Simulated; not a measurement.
# AgCl(001) slab, 2 layers: a soft mode frozen in

Which phase does AgCl(001) slab, 2 layers fall into along its unstable mode, and how much energy does it gain?

Program: an electronic-structure code. Level of theory: DFT LDA, scalar-relativistic, plane waves, PAW; PAW set soft_1. Results are calculated unless marked as measured.

### 1. Starting point

The cell holds 4 atoms: 2 Ag and 2 Cl. Its edges and angles: a = 3.502 Å, b = 3.502 Å, c = 31.139 Å, α = 90.0°, β = 90.0°, γ = 90.0°. Vacuum lies along c.

### 2. Response at finite wavevector

The cell comes from relaxations at this level that are not shown. Stability and thermal properties need the whole zone. Linear response on a 4×4×1 q mesh gives force constants as far as a supercell of that size would.

File input.yaml:

```yaml
crystal:
  lattice:
    - [2.4765125079, 2.4765125079, 0.0]
    - [-2.4765125079, 2.4765125079, 0.0]
    - [0.0, 0.0, 31.138867113]
  atoms:
    - { symbol: Ag, position: [0.0, 0.0, 0.22859081] }
    - { symbol: Ag, position: [0.5, 0.5, 0.2780107932] }
    - { symbol: Cl, position: [0.5, 0.5, 0.1943477876] }
    - { symbol: Cl, position: [0.0, 0.0, 0.3122538156] }
  periodic: [true, true, false]
kpoints:
  mp_grid: { grid: [8, 8, 1] }
hamiltonian:
  xc: lda
  pseudopotentials: { kind: paw, paw: { folder: soft_1 }, xc_functional: pbe }
scf:
  occupations: { method: fixed }
output:
  eigenvalues: true
phonons:
  method: dfpt
  dielectric: false
  qmesh: [4, 4, 1]
  temperatures: { t_max: 1000, t_step: 50 }
  qpath:
    path: [[0.0, 0.0, 0.0], [0.0, 0.5, 0.0], [0.5, 0.5, 0.0], [0.0, 0.0, 0.0]]
    npoints: 10
```

Launch:

```bash
> dft run input.yaml --threads 8 --pin off --max-ram 16384MiB --backend cpu --events-out ev --progress --plain --runs-dir out
```

Numbers of over 12 decimals in the logs are rounded to 6 here.

What it wrote:

```text
Warning: crystal.symmetry: narrowed to the stabiliser of the run's FFT grids — unitary ops 16 → 8. A phonons.method: dfpt run fills in the rows of the dynamical matrix that it does not solve by its symmetry operations, which is exact only for operations that map its FFT grids onto themselves: filled in by any other, the frequencies could depend on the order in which like atoms are typed, or, by more than the grids' own error, on where the crystal sits among the grids' points. Excluded: 8 operations. The run can therefore solve more perturbations, solve them on more k-points, or both, and cost more. [rest of the remark cut]
Engine: dft, aarch64-unknown-linux-gnu
Pseudopotentials: kind: paw
Pseudopotential: Ag, paw, valence charge 19, recommended cutoff 420 eV (normal), soft_1/Ag.paw
Pseudopotential: Cl, paw, valence charge 7, recommended cutoff 420 eV (normal), soft_1/Cl.paw
Functional definition: SPW92
  exchange = slater_x
  correlation = pw_c
Crystal: 4 atoms, lattice volume = 381.956 Å³
Basis set: ecut = 420 eV, 7429 PW (Γ), exchange–correlation on 48×48×432 points (8 copies of the dense FFT grid, shifted against one another)
Bands: 32, of which v1, the nominal top of the filled ones, is band 26 counted from 1 (25 counted from 0)
Symmetry: 16 space group operations
k-points: 15 of 64 (irreducible under 8 space group operations)
Non-local potential: Ag, projectors of the file, l = 0: 3, l = 1: 2, l = 2: 2, l = 3: 1
Non-local potential: Cl, projectors of the file, l = 0: 2, l = 1: 2, l = 2: 1
PAW form: soft (Blöchl's): semilocal exchange-correlation on the pseudo side does not see the compensation charge
PAW frozen core: Ag, regenerated for the run's functional, and the local potential with it (the file was generated under x = pbe(κ = 0.804, μ = 0.219515), c = pbe(β = 0.066725))
PAW frozen core: Cl, regenerated for the run's functional, and the local potential with it (the file was generated under x = pbe(κ = 0.804, μ = 0.219515), c = pbe(β = 0.066725))
PAW one-centre angular grid: Ag, 590 points (default); XC on 64 Gauss nodes
PAW one-centre angular grid: Cl, 110 points (default); XC on 64 Gauss nodes
Initial density: superposition of atomic densities (neutral atoms: chi_scale 0, normalization atom)
Initial wavefunctions: pseudopotential atomic-orbital guess
Functional: x = slater, c = lda
SCF iter   1: F=—  HF=-17006.233949 eV  |F-HF|=—  |Δ(HF+E_count)|=         —  Δρ=1.84e-2  dr2=2.29e0  ethr=3.10e-3  ⟨swp⟩=7.3  Hψ=2605  notcnv=0  defer=60
preconditioner: auto → Resta (q_TF=auto, 1.957 Å⁻¹)  ε∞=2.3  [insulator: Δε(μ)=0.967 eV  Ē_g=10.015 eV  n_scr=46 (ndim 8)  ℏωp=11.4 eV  f_vac=0.776  ε∞_Penn≈2.3  vacuum switching on, ρ_ref=7.3e-3 e/Å³]
SCF iter   2: F=—  HF=-17005.666314 eV  |F-HF|=—  |Δ(HF+E_count)|=   5.68e-1  Δρ=8.76e-3  dr2=2.17e-1  ethr=3.10e-3  ⟨swp⟩=4.7  Hψ=1304  notcnv=0  defer=59
SCF iter   3: F=—  HF=-17005.601271 eV  |F-HF|=—  |Δ(HF+E_count)|=   6.50e-2  Δρ=2.70e-3  dr2=2.36e-2  ethr=4.17e-4  ⟨swp⟩=4.3  Hψ=1189  notcnv=0  defer=60
SCF iter   4: F=—  HF=-17005.591809 eV  |F-HF|=—  |Δ(HF+E_count)|=   9.46e-3  Δρ=6.46e-4  dr2=1.06e-3  ethr=4.55e-5  ⟨swp⟩=3.1  Hψ=807  notcnv=0  defer=60
SCF iter   5: F=—  HF=-17005.591537 eV  |F-HF|=—  |Δ(HF+E_count)|=   2.73e-4  Δρ=1.28e-4  dr2=1.03e-4  ethr=2.03e-6  ⟨swp⟩=3.4  Hψ=1144  notcnv=0  defer=60
SCF iter   6: F=—  HF=-17005.591518 eV  |F-HF|=—  |Δ(HF+E_count)|=   1.91e-5  Δρ=4.94e-5  dr2=9.12e-6  ethr=1.98e-7  ⟨swp⟩=2.9  Hψ=917  notcnv=0  defer=60
SCF iter   7: F=—  HF=-17005.591514 eV  |F-HF|=—  |Δ(HF+E_count)|=   3.66e-6  Δρ=1.19e-5  dr2=6.58e-7  ethr=1.75e-8  ⟨swp⟩=3.5  Hψ=1029  notcnv=0  defer=60
SCF iter   8: F=—  HF=-17005.591635 eV  |F-HF|=—  |Δ(HF+E_count)|=   1.21e-4  Δρ=2.96e-6  dr2=4.57e-8  ethr=1.27e-9  ⟨swp⟩=3.1  Hψ=950  notcnv=0  defer=60
SCF iter   9: F=—  HF=-17005.591635 eV  |F-HF|=—  |Δ(HF+E_count)|=   3.69e-8  Δρ=1.05e-6  dr2=3.63e-9  ethr=8.80e-11  ⟨swp⟩=3.3  Hψ=1011  notcnv=0  defer=60
SCF iter  10: F=—  HF=-17005.591635 eV  |F-HF|=—  |Δ(HF+E_count)|=  4.84e-10  Δρ=2.44e-7  dr2=1.85e-10  ethr=6.98e-12  ⟨swp⟩=3.3  Hψ=999  notcnv=0  defer=60
SCF iter  11: F=-17005.591635 eV  HF=-17005.591635 eV  |F-HF|=1.46e-11  |Δ(HF+E_count)|=  1.16e-10  Δρ=1.76e-8  dr2=1.04e-12  ethr=1.00e-12  ⟨swp⟩=29.3  Hψ=5868  notcnv=0
SCF 1 converged in 11 iterations: F = -17005.591635 eV  dr2 = 1.04e-12
  greatest PAW one-centre occupation: 1.001 electrons in one spin orbital (limit 2), on the Ag atom at site 1 (counted from 0), in its partial waves of l = 0
NSCF: frozen V_eff on 15 k-points
NSCF: frozen V_eff on 21 k-points
DFPT response loops at q = (0, 0, 0) (fractional): preconditioner auto → none (the input reference at scf.mixing.eps_inf says where Resta's filter doesn't serve); β = 0.50; Broyden in place of MSR1
NSCF: frozen V_eff on 128 k-points
DFPT response loops at q = (0, 0.25, 0) (fractional): mixed as the last ones told, above
NSCF: frozen V_eff on 68 k-points
DFPT response loops at q = (0, -0.5, 0) (fractional): mixed as the last ones told, above
NSCF: frozen V_eff on 72 k-points
DFPT response loops at q = (0.25, 0.25, 0) (fractional): mixed as the last ones told, above
NSCF: frozen V_eff on 128 k-points
DFPT response loops at q = (0.25, -0.5, 0) (fractional): mixed as the last ones told, above
NSCF: frozen V_eff on 42 k-points
DFPT response loops at q = (-0.5, -0.5, 0) (fractional): mixed as the last ones told, above
SCF converged after 11 iterations
Free energy (F): -17005.591635 eV
Harris-Foulkes:  -17005.591635 eV  (|F-HF|=1.46e-11)
Internal energy: -17005.591635 eV  (E = F + TS)
E sigma→0 (E₀):  -17005.591635 eV
Fermi energy:    -6.833550 eV
--- Per-component energies (eV) ---
  E_band       = -1498.481042
  E_kinetic    = 1242.937304
  E_local      = -132190.629702  (includes V_loc(G=0)·N_el)
  E_nonlocal   = 147.529789
  E_hartree    = 65474.811828
  E_xc         = -526.121127
  E_vxc        = -630.894690  (∫ρ·V_xc dr)
  E_paw        = -8901.008094  (= ΣΔE_a)
  E_vpaw       = -1017.048426  (= ΣTr[D̂ρ^β])
  E_aug_tail   = 0.000938  (compensation charges beyond the density's cutoff)
  E_ewald      = 57745.056830
  E_core_change = 1.830600  (= ΣΔE_core)
  E_smearing   = -0.000000  (= −TS)
  E_closure    = 0.000000  (closes the sum)
  Σ components = -17005.591635   (vs F -17005.591635, Δ=0.00e0)
--- Band table (eV; the first three rows and the last of 15) ---
  k-point 0: bands = [... 22 lower, -8.5960, -7.2037, -7.0934, -7.0934, -5.4491, -3.1140, -0.5680 (-0.5682°), -0.3190 (-0.3241°), ... 2 higher]
  k-point 1: bands = [... 22 lower, -7.8390, -7.4785, -7.2616, -7.1401, -5.1216, -2.5100, -0.2752 (-0.2762°), -0.2239 (-0.2266°), ... 2 higher]
  k-point 2: bands = [... 22 lower, -8.1687, -7.4611, -7.2083, -7.1790, -4.4962, -1.2717, -0.5375 (-0.5375°), 0.2314 (0.2302°), ... 2 higher]
  k-point 14: bands = [... 22 lower, -7.2275, -7.2275, -7.1486, -7.1486, -3.4569, -3.4569, -1.1762, -1.1762, ... 2 higher]
  ° read free of the cell's end (the report's vacuum.weakly_bound_levels)
--- Phonons (Γ-DFPT): 8 representative perturbations + reference (Σ response iterations 38) ---
  ASR residual: 1.436e-5 → 0.000e0 eV/Å²; symmetrization residual: 6.591e-6 eV/Å²
  The last average, over the group as it would stand without the narrowing to the FFT grids, took up to 2.477e-6 eV/Å² of the zone centre's force constants
  ASR residual per site (eV/Å²): 1.18e-5 9.71e-6 1.35e-5 1.44e-5
  Γ frequencies (cm⁻¹): 0.00 0.00 0.00 39.77 39.77 82.06 90.79 90.79 134.94 134.94 194.85 209.60
--- Phonons (arbitrary-q DFPT): 6 irreducible q on the 4×4×1 mesh ---
  q = [0.0000, 0.0000, 0.0000] (star 1, of the zone-centre solve; hermiticity 2.83e-6, symmetrization 5.10e-12, taken by the last average 5.32e-7): -0.00 -0.00 0.00 39.77 39.77 82.06 90.79 90.79 134.94 134.94 194.85 209.60
  q = [0.0000, 0.2500, 0.0000] (star 4, 8 solved perturbations in 416 linear systems a pass and spin channel, the states on 64 of 64 k-point pairs; hermiticity 3.44e-6, symmetrization 4.62e-10, taken by the last average 9.10e-7): -21.21 -20.63 19.68 51.52 58.60 63.21 70.73 109.97 168.09 181.46 201.46 207.97
  q = [0.0000, -0.5000, 0.0000] (star 2, 8 solved perturbations in 236 linear systems a pass and spin channel, the states on 34 of 64 k-point pairs; hermiticity 1.01e-5, symmetrization 6.15e-9, taken by the last average 1.14e-6): -73.40 -73.40 45.60 45.60 52.35 52.35 74.49 74.49 198.02 198.02 212.21 212.21
  q = [0.2500, 0.2500, 0.0000] (star 4, 12 solved perturbations on 36 of 64 k-point pairs; hermiticity 5.35e-6, symmetrization 5.25e-10, taken by the last average 1.13e-6): 29.98 31.90 54.88 59.44 62.61 70.39 138.35 152.54 165.08 168.13 189.57 203.54
  q = [0.2500, -0.5000, 0.0000] (star 4, 8 solved perturbations in 416 linear systems a pass and spin channel, the states on 64 of 64 k-point pairs; hermiticity 5.07e-6, symmetrization 1.37e-8, taken by the last average 8.80e-7): 40.13 40.13 49.20 49.20 67.47 67.47 129.59 129.59 186.25 186.25 202.45 202.45
  q = [-0.5000, -0.5000, 0.0000] (star 1, 8 solved perturbations in 144 linear systems a pass and spin channel, the states on 21 of 64 k-point pairs; hermiticity 5.42e-6, symmetrization 2.28e-9, taken by the last average 2.42e-6): 35.04 35.04 56.69 56.69 64.22 64.22 170.70 170.70 175.47 175.47 195.61 195.61
  sum rule: each row above includes the acoustic sum rule's correction from the zone centre's row sums; it moved no ω² by more than (0.33 cm⁻¹)²
  mesh force constants: q→R imaginary residual 4.36e-18; ASR residual 1.436e-5 → 0.000e0 eV/Å²; symmetrization residual 8.882e-16 eV/Å²
  interpolated dispersion: 31 rows × 12 modes
  density of states and harmonic sums: on the 20×20×1 q-mesh, interpolated from the force constants of a 4×4×1 supercell (no non-analytic term)
  largest difference from the sums on the solved wave vectors: F 1.56e-1 eV, S 1.97e-4 and C_V 4.24e-5 eV/K
  zero-point energy: 0.077753 eV/cell   skipped modes (ω ≤ 0): 35, of them read as no rigid motion or as one in doubt: 32 (4.500e-1 modes/cell left out, lowest -73.40 cm⁻¹)   left out of the sums: 3.81e-2 of the cell's modes: C_V's classical limit lies that fraction below 3 k_B per atom; for a crystal, a wire or a layer, F and S can be off by more, and a phonons.interpolated_qmesh denser along its periods is the remedy for the sampling
```

It took 6.1 min on 8 threads of Arm Neoverse V1, shared host; peak memory 2.3 GiB.

This step gave:

| Quantity | Value |
| --- | --- |
| gap on the k-mesh | 1.384 eV |
| sum-rule residual before enforcement | 1.44e-5 eV/Å² |
| lowest frequency on the path | -73.40 cm⁻¹ |
| point group | 4/mmm |
| highest frequency on the path or at a solved wavevector | 212.3 cm⁻¹ |
| area per atom | 3.067 Å² |
| highest optical mode at the zone centre (no LO-TO term) | 209.6 cm⁻¹ |
| lowest optical zone-centre mode | 39.77 cm⁻¹ |
| lowest mode on the q mesh (acoustic modes at Γ apart) | -73.4 cm⁻¹ |

Frequencies (cm⁻¹) solved at each irreducible wavevector; negative means imaginary. Frequencies by wavevector, by row:

```csv
q in reciprocal lattice units,star,mode 1,mode 2,mode 3,mode 4,mode 10,mode 11,mode 12
0 0 0,1,0,0,0,39.8,134.9,194.8,209.6
0 0.25 0,4,-21.2,-20.6,19.7,51.5,181.5,201.5,208
0 -0.5 0,2,-73.4,-73.4,45.6,45.6,198,212.2,212.2
0.25 0.25 0,4,30,31.9,54.9,59.4,168.1,189.6,203.5
0.25 -0.5 0,4,40.1,40.1,49.2,49.2,186.2,202.4,202.4
-0.5 -0.5 0,1,35,35,56.7,56.7,175.5,195.6,195.6
```

Interpolated from a 4×4×1 q mesh, without the LO-TO term. The phonon branches at the labelled points (cm⁻¹):

```csv
point,branch 1,branch 2,branch 3,branch 4,branch 9,branch 10,branch 11,branch 12
Γ,0,0,0,40,135,135,195,210
halfway,-21,-21,20,52,168,182,202,208
X,-73,-73,46,46,198,198,212,212
halfway,40,40,49,49,186,186,202,202
M,35,35,57,57,176,176,196,196
halfway,30,32,55,59,165,168,190,204
Γ,0,0,0,40,135,135,195,210
```

Symmetry leaves 6 wavevectors to solve. The lowest mode among them, the acoustic zeros apart, lies at q = (0, -0.5, 0) and is imaginary, 73.4i cm⁻¹, so the energy falls along it.

### 3. The mode frozen in, largest atomic shift 0 Å

The mode followed lies at q = (0, -0.5, 0) with frequency 73.4i cm⁻¹ and is 2-fold degenerate, the softest among the wavevectors solved. At small amplitude the distorted cell has space group no. 28 by a symmetry search on the positions. The undistorted cell that holds it gives the zero of energy on the same k mesh.

System of this step: AgCl(001) slab, 2 layers. The cell holds 8 atoms: 4 Ag and 4 Cl. Cell: a = 3.502 Å, b = 7.005 Å, c = 31.139 Å, α = 90.0°, β = 90.0°, γ = 90.0°. It derives from AgCl. Vacuum lies along c.

File input.yaml:

```yaml
crystal:
  lattice:
    - [2.4765125079, 2.4765125079, 0.0]
    - [-4.9530250158, 4.9530250158, 0.0]
    - [0.0, 0.0, 31.138867113]
  atoms:
    - { symbol: Ag, position: [0.0, 0.0, 0.22859081] }
    - { symbol: Ag, position: [0.0, 0.5, 0.22859081] }
    - { symbol: Ag, position: [0.5, 0.25, 0.2780107932] }
    - { symbol: Ag, position: [0.5, 0.75, 0.2780107932] }
    - { symbol: Cl, position: [0.5, 0.25, 0.1943477876] }
    - { symbol: Cl, position: [0.5, 0.75, 0.1943477876] }
    - { symbol: Cl, position: [0.0, 0.5, 0.3122538156] }
    - { symbol: Cl, position: [0.0, 0.0, 0.3122538156] }
  periodic: [true, true, false]
kpoints:
  mp_grid: { grid: [6, 4, 1] }
hamiltonian:
  xc: lda
  pseudopotentials: { kind: paw, paw: { folder: soft_1 }, xc_functional: pbe }
scf:
  occupations: { method: gaussian, width: 0.02 }
output:
  forces: true
  stress: true
  eigenvalues: true
```

What it wrote:

```text
[...]
Crystal: 8 atoms, lattice volume = 763.913 Å³
Basis set: ecut = 420 eV, 14877 PW (Γ)
Bands: 63, of which v1, the nominal top of the filled ones, is band 52 counted from 1 (51 counted from 0)
Symmetry: 16 space group operations
[...]
k-points: 12 of 24
[...]
k-point 1: bands = [... 48 lower, -7.2611, -7.1395, -7.1032, -6.8329, -5.1212, -3.7816, -2.5096, -1.8086, ... 7 higher]
  k-point 2: bands = [... 48 lower, -7.2076, -7.2076, -7.1784, -7.1784, -4.4958, -4.4958, -1.2712, -1.2712, ... 7 higher]
  k-point 11: bands = [... 48 lower, -7.2016, -7.2016, -7.2016, -7.2016, -2.4372, -2.4372, -2.4372, -2.4372, ... 7 higher]
  ° read free of the cell's end (the report's vacuum.weakly_bound_levels)
[key lines of the parts left out:]
SCF converged after 9 iterations
Free energy (F): -34011.182199 eV
Fermi energy:    -6.140690 eV
P = ½ c Tr σ = 0.0041 N/m
```

The job ended after 7.4 s (8 threads; peak memory 2.2 GiB; 55 s of CPU time).

This step gave:

| Item | Value |
| --- | --- |
| energy from the undistorted cell | 0 meV/atom |

### 4. The mode frozen in, largest atomic shift 0.32 Å

The atoms are moved along the unstable eigenvector, the largest shift by 0.32 Å, with the cell fixed.

input.yaml, as its differences from that of step 3:

```diff
@@ -8,6 +8,6 @@
     - { symbol: Ag, position: [0.0, 0.5, 0.22859081] }
-    - { symbol: Ag, position: [0.5, 0.25, 0.2780107932] }
-    - { symbol: Ag, position: [0.5, 0.75, 0.2780107932] }
-    - { symbol: Cl, position: [0.5, 0.25, 0.1943477876] }
-    - { symbol: Cl, position: [0.5, 0.75, 0.1943477876] }
+    - { symbol: Ag, position: [0.5091161807, 0.25, 0.2780107932] }
+    - { symbol: Ag, position: [0.4908838193, 0.75, 0.2780107932] }
+    - { symbol: Cl, position: [0.4086319293, 0.25, 0.1943477876] }
+    - { symbol: Cl, position: [0.5913680707, 0.75, 0.1943477876] }
     - { symbol: Cl, position: [0.0, 0.5, 0.3122538156] }
@@ -26 +26,5 @@
   eigenvalues: true
+  write_density: true
+  write_potential: true
+  elf: true
+  volumetric_format: npy
```

What it wrote:

```text
[...]
Crystal: 8 atoms, lattice volume = 763.913 Å³
Basis set: ecut = 420 eV, 14877 PW (Γ)
Bands: 63, of which v1, the nominal top of the filled ones, is band 52 counted from 1 (51 counted from 0)
Symmetry: 4 space group operations
[...]
k-points: 12 of 24
[...]
k-point 2: bands = [... 48 lower, -7.2370, -7.2370, -7.1818, -7.1818, -4.4343, -4.4343, -1.1792 (-1.1792°), -1.1792 (-1.1792°), ... 7 higher]
  k-point 11: bands = [... 48 lower, -7.2048, -7.2048, -7.1796, -7.1796, -2.6094, -2.6094, -2.3557, -2.3557, ... 7 higher]
  ° read free of the cell's end (the report's vacuum.weakly_bound_levels)
  °? not known for the slab's own: over its row's bound_up_to_ev there, or no deeper under its free states than its continued_xc_part_ev in size
[key lines of the parts left out:]
SCF converged after 10 iterations
Free energy (F): -34011.212342 eV
Fermi energy:    -6.089066 eV
P = ½ c Tr σ = 0.5619 N/m
```

The job ended after 12 s (8 threads; peak memory 2 GiB; 93 s of CPU time).

A gap read on the k-mesh alone can miss the band edges.

This step gave:

* gap on the k-mesh: 1.485 eV
* energy from the undistorted cell: -3.768 meV/atom

The energy, extrapolated to zero smearing, is -3.77 meV/atom against the undistorted cell.

### 5. Energy along the mode, all amplitudes (two of the runs are shown above)

An imaginary frequency means negative curvature, so the energy should fall and then rise again as anharmonic terms take over.

Numbers from this step:

```
depth at the lowest point sampled  : 3.768 meV/atom
largest atomic shift at that point : 0.32 Å
```

Table of energy from the parent by largest atomic shift:

```csv
largest atomic shift (Å),energy from the parent (meV/atom)
0.000,0
0.040,-0.144
0.080,-0.558
0.140,-1.55
0.220,-3.06
0.320,-3.77
0.450,0.697
0.600,18.6
```

Displacement at unit largest shift by atom:

```csv
atom,x (Å),y (Å),z (Å),size
Ag1,0.000,0.000,0.000,0.000
Ag2,0.000,0.000,0.000,0.000
Ag3,0.071,0.071,0.000,0.100
Ag4,-0.071,-0.071,0.000,0.100
Cl5,-0.707,-0.707,0.000,1.000
Cl6,0.707,0.707,0.000,1.000
Cl7,0.000,0.000,0.000,0.000
Cl8,0.000,0.000,0.000,0.000
```

The lowest of the steps tried is at 0.32 Å, 3.77 meV/atom below the parent; the bottom of the well need not coincide with a step.

(Part 1 of 3 ends here.)

[Logs are printed without paths, hosts, clocks, repeated set-up lines and the standing remarks that a program may print on its own settings, such as how far it seeks lower states.]

[Hosts, paths, dates, database ids (printed as entryN), source tags and the programs' standing remarks are cut or masked in the printed files.]
